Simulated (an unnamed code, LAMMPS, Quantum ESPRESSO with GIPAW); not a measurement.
# Melt-quench, DFT and GIPAW on a model aluminosilicate glass, part 2 of 3

LAMMPS, the unnamed code and Quantum ESPRESSO with GIPAW; PBE.

So far: Melt and quench; DFT relaxation.

## 3. Electric field gradients

Quadrupolar couplings follow from the ground-state density, with its shape near the nuclei restored by PAW, so they come from a single point.

This step: DFT, PBE, plane waves, PAW, scalar-relativistic, field gradients; PAW set soft_1, on the relaxed atoms.

input.yaml

```yaml
crystal:
  lattice:
    - [6.87554562, -0.12166999, -0.22508578]
    - [-0.12166999, 6.98405294, -0.04509289]
    - [-0.22508578, -0.04509289, 7.10946751]
  atoms:
    - { symbol: Si, position: [0.69326939, 0.70739539, 0.85965832] }
    - { symbol: Si, position: [0.68228639, 0.56764198, 0.41804539] }
[... 18 atom lines left out ...]
    - { symbol: O, position: [0.87198541, 0.22933411, 0.71220502] }
    - { symbol: O, position: [0.23434685, 0.14952074, 0.82704346] }
    - { symbol: O, position: [0.98046001, 0.21354363, 0.12049468] }
    - { symbol: O, position: [0.21683668, 0.23106496, 0.45512457] }
    - { symbol: O, position: [0.16562046, 0.88668977, 0.54324456] }
    - { symbol: O, position: [0.49889917, 0.64330686, 0.29155787] }
  symmetry: { detect: false }
kpoints:
  mp_grid: { grid: [2, 2, 2] }
scf:
  occupations: { method: fixed }
hamiltonian:
  xc: pbe
  pseudopotentials: { kind: paw, frozen_core: stored, paw: { folder: soft_1 } }
output:
  forces: true
  stress: true
  efg: { quadrupole_moments_barn: { Al: 0.1466, Sr: 0.305, O: -0.02558 } }
  write_density: true
  write_potential: true
  elf: true
  volumetric_format: npy
```

The run is started by

```sh
$ dft run input.yaml --threads 4 --pin off --max-ram 14336MiB --backend cpu --events-out ev --progress --plain --runs-dir out
```

The log of the run:

```text
[... set-up, SCF cycles and energies left out ...]
--- PAW observables at the nuclei: V_zz in 10²¹ V/m², potentials from the cell's mean, atoms counted from 1 ---
  atom   1  Si V_zz =    +2.387963   η = 0.6894   by run symmetry: not_imposed
            electrostatic potential = -1356.760262 V   contact ρ = none
  atom   2  Si V_zz =    -2.426012   η = 0.9560   by run symmetry: not_imposed
            electrostatic potential = -1356.337437 V   contact ρ = none
  atom   3  Si V_zz =    +1.578516   η = 0.9712   by run symmetry: not_imposed
            electrostatic potential = -1357.148081 V   contact ρ = none
  atom   4  Si V_zz =    +2.715350   η = 0.6960   by run symmetry: not_imposed
            electrostatic potential = -1356.965743 V   contact ρ = none
  atom   5  Al V_zz =    -1.615322   η = 0.3564   by run symmetry: not_imposed   C_q = -5.7259 MHz
            electrostatic potential = -1228.061311 V   contact ρ = none
  atom   6  Al V_zz =    -2.054656   η = 0.2697   by run symmetry: not_imposed   C_q = -7.2833 MHz
            electrostatic potential = -1228.244411 V   contact ρ = none
  atom   7  Al V_zz =    +2.297350   η = 0.5849   by run symmetry: not_imposed   C_q = +8.1436 MHz
            electrostatic potential = -1227.547194 V   contact ρ = none
  atom   8  Al V_zz =    -4.074102   η = 0.2721   by run symmetry: not_imposed   C_q = -14.4418 MHz
            electrostatic potential = -1227.539915 V   contact ρ = none
  atom   9  Sr V_zz =    -9.153596   η = 0.8261   by run symmetry: not_imposed   C_q = -67.5066 MHz
            electrostatic potential = -5506.952031 V   contact ρ = none
  atom  10  Sr V_zz =    +9.068644   η = 0.5202   by run symmetry: not_imposed   C_q = +66.8800 MHz
            electrostatic potential = -5506.482707 V   contact ρ = none
  atom  11  O  V_zz =    +4.452154   η = 0.6000   by run symmetry: not_imposed   C_q = -2.7538 MHz
            electrostatic potential = -622.006384 V   contact ρ = none
  atom  12  O  V_zz =   +10.342382   η = 0.2829   by run symmetry: not_imposed   C_q = -6.3970 MHz
            electrostatic potential = -620.668609 V   contact ρ = none
  atom  13  O  V_zz =    +9.211615   η = 0.1602   by run symmetry: not_imposed   C_q = -5.6976 MHz
            electrostatic potential = -621.016216 V   contact ρ = none
  atom  14  O  V_zz =    +6.730709   η = 0.4779   by run symmetry: not_imposed   C_q = -4.1631 MHz
            electrostatic potential = -621.500877 V   contact ρ = none
  atom  15  O  V_zz =    +8.202144   η = 0.2426   by run symmetry: not_imposed   C_q = -5.0732 MHz
            electrostatic potential = -621.428914 V   contact ρ = none
  atom  16  O  V_zz =    +8.065506   η = 0.5970   by run symmetry: not_imposed   C_q = -4.9887 MHz
            electrostatic potential = -620.754395 V   contact ρ = none
  atom  17  O  V_zz =    +2.846851   η = 0.7560   by run symmetry: not_imposed   C_q = -1.7608 MHz
            electrostatic potential = -621.500293 V   contact ρ = none
  atom  18  O  V_zz =    +6.622743   η = 0.5975   by run symmetry: not_imposed   C_q = -4.0963 MHz
            electrostatic potential = -621.052207 V   contact ρ = none
  atom  19  O  V_zz =    +6.782413   η = 0.7689   by run symmetry: not_imposed   C_q = -4.1951 MHz
            electrostatic potential = -621.853801 V   contact ρ = none
  atom  20  O  V_zz =    +6.178750   η = 0.8194   by run symmetry: not_imposed   C_q = -3.8217 MHz
            electrostatic potential = -621.519066 V   contact ρ = none
  atom  21  O  V_zz =    +6.407857   η = 0.8244   by run symmetry: not_imposed   C_q = -3.9634 MHz
            electrostatic potential = -621.466711 V   contact ρ = none
  atom  22  O  V_zz =    +5.572604   η = 0.9693   by run symmetry: not_imposed   C_q = -3.4468 MHz
            electrostatic potential = -621.177481 V   contact ρ = none
  atom  23  O  V_zz =    -4.875229   η = 0.2005   by run symmetry: not_imposed   C_q = +3.0154 MHz
            electrostatic potential = -621.313589 V   contact ρ = none
  atom  24  O  V_zz =    +4.199885   η = 0.9799   by run symmetry: not_imposed   C_q = -2.5977 MHz
            electrostatic potential = -621.384295 V   contact ρ = none
  atom  25  O  V_zz =    -4.758915   η = 0.7398   by run symmetry: not_imposed   C_q = +2.9435 MHz
            electrostatic potential = -621.908918 V   contact ρ = none
  atom  26  O  V_zz =    +8.033062   η = 0.0429   by run symmetry: not_imposed   C_q = -4.9686 MHz
            electrostatic potential = -621.156565 V   contact ρ = none
--- Band table (eV; the first three rows and the last of 8) ---
[...]
```

It took 14 s on 4 threads of Arm Neoverse N1, shared host; peak memory 1 GiB.

The largest coupling is 67.5 MHz, on Sr9 (Sr[8]).

Electrostatic potential energy in the ac plane at fractional y = 0.556, with atoms of Si and Sr and O within 0.2 Å of it. With pseudopotentials it is smooth inside the atoms' cores, unlike the true potential.

Ten even steps from '0' (-44 eV) to '9' (10 eV), each cell a mean:
```
9975699999998314899
9999999999998547999
9999999999998889999
8777899999998899999
7312689999999999998
4000278999999889998
2000278999998679997
4000479999998679998
7535789999986678998
8888899999852237899
9999999999734635767
8999999999733435313
8999999986663356212
8999999986687788535
7899999998999999877
6899999999999999866
6775689999999999766
7731269999999877766
8831279999998424887
```
Columns run along a (6.9 Å; values clipped at the 3rd and 97th percentile), rows up along c (7.1 Å). Atoms in or near the plane, at fractional coordinates: Si at (0.68, 0.42), Sr at (0.12, 0.65), O at (0.18, 0.04), O at (0.90, 0.34).

ELF in the ac plane at fractional y = 0.556, with atoms of Si and Sr and O within 0.2 Å of it. It is the smooth field of the valence electrons, not physical close to the nuclei.

Ten even steps from '0' (0.01) to '9' (0.85), each cell a mean:
```
3899973000038878841
1467630011137998630
0011100011114675310
2455300010011221000
7999840000124442101
9857981000268886204
9615982001479997305
9979961000378986203
5999720000247863101
1243100011122222454
6200000244421227899
9510002577752259879
8410003799974269758
7200002799984247899
4123311489862014798
1367741256520011232
3899984112101455300
5986796100016899730
5986895100038989851
```
Columns run along a (6.9 Å), rows up along c (7.1 Å). Atoms in or near the plane, at fractional coordinates: Si at (0.68, 0.42), Sr at (0.12, 0.65), O at (0.18, 0.04), O at (0.90, 0.34).

## 4. Ground state in pw.x

The magnetic response is built on the occupied wave functions of its own program, converged tightly since errors pass straight into the currents.

A patched development version of Quantum ESPRESSO. The PAW files were made with ld1.x from the pslibrary 1.0.0 recipes, with GIPAW reconstruction switched on.

scf.in

```
&control
  calculation = 'scf'
  prefix = 'x'
  outdir = './tmp/'
  pseudo_dir = './'
/
&system
  ibrav = 0
  nat = 26
  ntyp = 4
  ecutwfc = 50
  ecutrho = 330
  nbnd = 72
  nosym = .true.
/
&electrons
  conv_thr = 1.0d-09
  mixing_beta = 0.7
  electron_maxstep = 100
/
ATOMIC_SPECIES
  Si 28.085 Si.pbe-n-kjpaw_psl.1.0.0-gipaw.UPF
  Al 26.982 Al.pbe-n-kjpaw_psl.1.0.0-gipaw.UPF
  Sr 87.620 Sr.pbe-spn-kjpaw_psl.1.0.0-gipaw.UPF
  O 15.999 O.pbe-n-kjpaw_psl.1.0.0-gipaw.UPF
CELL_PARAMETERS angstrom
  6.87554562 -0.12166999 -0.22508578
  -0.12166999 6.98405294 -0.04509289
  -0.22508578 -0.04509289 7.10946751
ATOMIC_POSITIONS crystal
  Si 0.69326939 0.70739539 0.85965832
  Si 0.68228639 0.56764198 0.41804539
  Si 0.29349459 0.07532174 0.61915408
  Si 0.72130638 0.14944901 0.54138018
  Al 0.95229430 0.46734175 0.12276970
  Al 0.34200040 0.73808194 0.10957738
  Al 0.98886045 0.09254873 0.89673262
  Al 0.05856008 0.03662427 0.32557074
  Sr 0.40337882 0.26680513 0.13010348
  Sr 0.12091632 0.55561626 0.65321724
  O 0.22423453 0.94438055 0.16640129
  O 0.70249493 0.64513002 0.63452229
  O 0.52828802 0.05085531 0.62735598
  O 0.47481743 0.76650261 0.90527442
  O 0.86928440 0.86718003 0.89856538
  O 0.63122362 0.33284441 0.42028591
  O 0.17723062 0.54454212 0.03808286
  O 0.90436259 0.57506405 0.34348596
  O 0.81439872 0.00979087 0.39235050
  O 0.74329143 0.51285475 0.97773414
  O 0.87198541 0.22933411 0.71220502
  O 0.23434685 0.14952074 0.82704346
  O 0.98046001 0.21354363 0.12049468
  O 0.21683668 0.23106496 0.45512457
  O 0.16562046 0.88668977 0.54324456
  O 0.49889917 0.64330686 0.29155787
K_POINTS automatic
  2 2 2 1 1 1
```

The run is started by

```sh
$ mpirun -np 4 pw.x -nk 2 -in scf.in > scf.out
```

The log of the run:

```text
bravais-lattice index     =            0
     lattice parameter (alat)  =      13.0019  a.u.
     unit-cell volume          =    2300.6100 (a.u.)^3
     number of atoms/cell      =           26
     number of atomic types    =            4
     number of electrons       =       144.00
     number of Kohn-Sham states=           72
     kinetic-energy cutoff     =      50.0000  Ry
     charge density cutoff     =     330.0000  Ry
     scf convergence threshold =      1.0E-09
     mixing beta               =       0.7000
     number of iterations used =            8  plain     mixing
     Exchange-correlation= SLA-PW-PBX-PBC
                           (   1   4   3   4   0   0   0)
[...]
Si                4.00    28.08500     Si( 1.00)
     Al                3.00    26.98200     Al( 1.00)
     Sr               10.00    87.62000     Sr( 1.00)
     O                 6.00    15.99900     O ( 1.00)

     No symmetry found
[...]
number of k points=     4
[...]
Dense  grid:   232923 G-vectors     FFT dimensions: (  75,  80,  80)

     Smooth grid:   109907 G-vectors     FFT dimensions: (  60,  60,  64)

     Check: negative core charge=   -0.000003

     Initial potential from superposition of free atoms

     starting charge     143.9734, renormalised to     144.0000
     Starting wfcs are  112 randomized atomic wfcs

     Self-consistent Calculation

     iteration #  1     ecut=    50.00 Ry     beta= 0.70
     Davidson diagonalization with overlap
     ethr =  1.00E-02,  avg # of iterations =  2.0

     total energy              =   -1529.76903047 Ry
     estimated scf accuracy    <       8.29429201 Ry

     iteration #  2     ecut=    50.00 Ry     beta= 0.70
     Davidson diagonalization with overlap
     ethr =  5.76E-03,  avg # of iterations =  7.0

     total energy              =   -1534.65586141 Ry
     estimated scf accuracy    <       3.88738826 Ry

     iteration #  3     ecut=    50.00 Ry     beta= 0.70
     Davidson diagonalization with overlap
     ethr =  2.70E-03,  avg # of iterations =  2.0

     total energy              =   -1534.43234600 Ry
     estimated scf accuracy    <       0.96552629 Ry

     iteration #  4     ecut=    50.00 Ry     beta= 0.70
     Davidson diagonalization with overlap
     ethr =  6.71E-04,  avg # of iterations =  6.8

     total energy              =   -1535.14537653 Ry
     estimated scf accuracy    <       0.47702221 Ry

     iteration #  5     ecut=    50.00 Ry     beta= 0.70
     Davidson diagonalization with overlap
     ethr =  3.31E-04,  avg # of iterations =  2.0

     total energy              =   -1535.12604291 Ry
     estimated scf accuracy    <       0.08795021 Ry

     iteration #  6     ecut=    50.00 Ry     beta= 0.70
     Davidson diagonalization with overlap
     ethr =  6.11E-05,  avg # of iterations = 11.0

     total energy              =   -1535.23174504 Ry
     estimated scf accuracy    <       0.48063044 Ry

[...]
total energy              =   -1535.24480936 Ry
[...]
iteration # 37     ecut=    50.00 Ry     beta= 0.70
     Davidson diagonalization with overlap
     ethr =  4.40E-12,  avg # of iterations =  5.0

     total energy              =   -1535.24480936 Ry
     estimated scf accuracy    <          1.3E-09 Ry

     iteration # 38     ecut=    50.00 Ry     beta= 0.70
     Davidson diagonalization with overlap
     ethr =  8.98E-13,  avg # of iterations =  4.0

     total energy              =   -1535.24480936 Ry
     estimated scf accuracy    <          1.3E-09 Ry

     iteration # 39     ecut=    50.00 Ry     beta= 0.70
     Davidson diagonalization with overlap
     ethr =  8.84E-13,  avg # of iterations =  2.0

     End of self-consistent calculation
     [one-electron energies left out]

!    total energy              =   -1535.24480936 Ry
     total all-electron energy =    -19392.468053 Ry
     estimated scf accuracy    <          4.8E-10 Ry

     The total energy is the sum of the following terms:
     one-electron contribution =    -261.72635855 Ry
     hartree contribution      =     216.85245046 Ry
     xc contribution           =    -194.12721785 Ry
     ewald contribution        =    -478.72892947 Ry
     one-center paw contrib.   =    -817.51475395 Ry

     convergence has been achieved in  39 iterations
[...]
JOB DONE.
```

[end of part 2 of 3]

[Banner, clock, file and message-heading lines were taken out of the pw.x and gipaw.x logs.]

[Logs are printed without paths, hosts, clocks, repeated set-up lines and the standing remarks that a program may print on its own settings, such as how far it seeks lower states.]

[Hosts, paths, dates, database ids (printed as entryN), source tags and the programs' standing remarks are cut or masked in the printed files.]

[Where a shifted k mesh is named, it is that of the shielding runs; field gradients and relaxations by the unnamed code can have run on the unshifted mesh.]

[This study's Quantum ESPRESSO runs used a patched development version (8.0dev).]
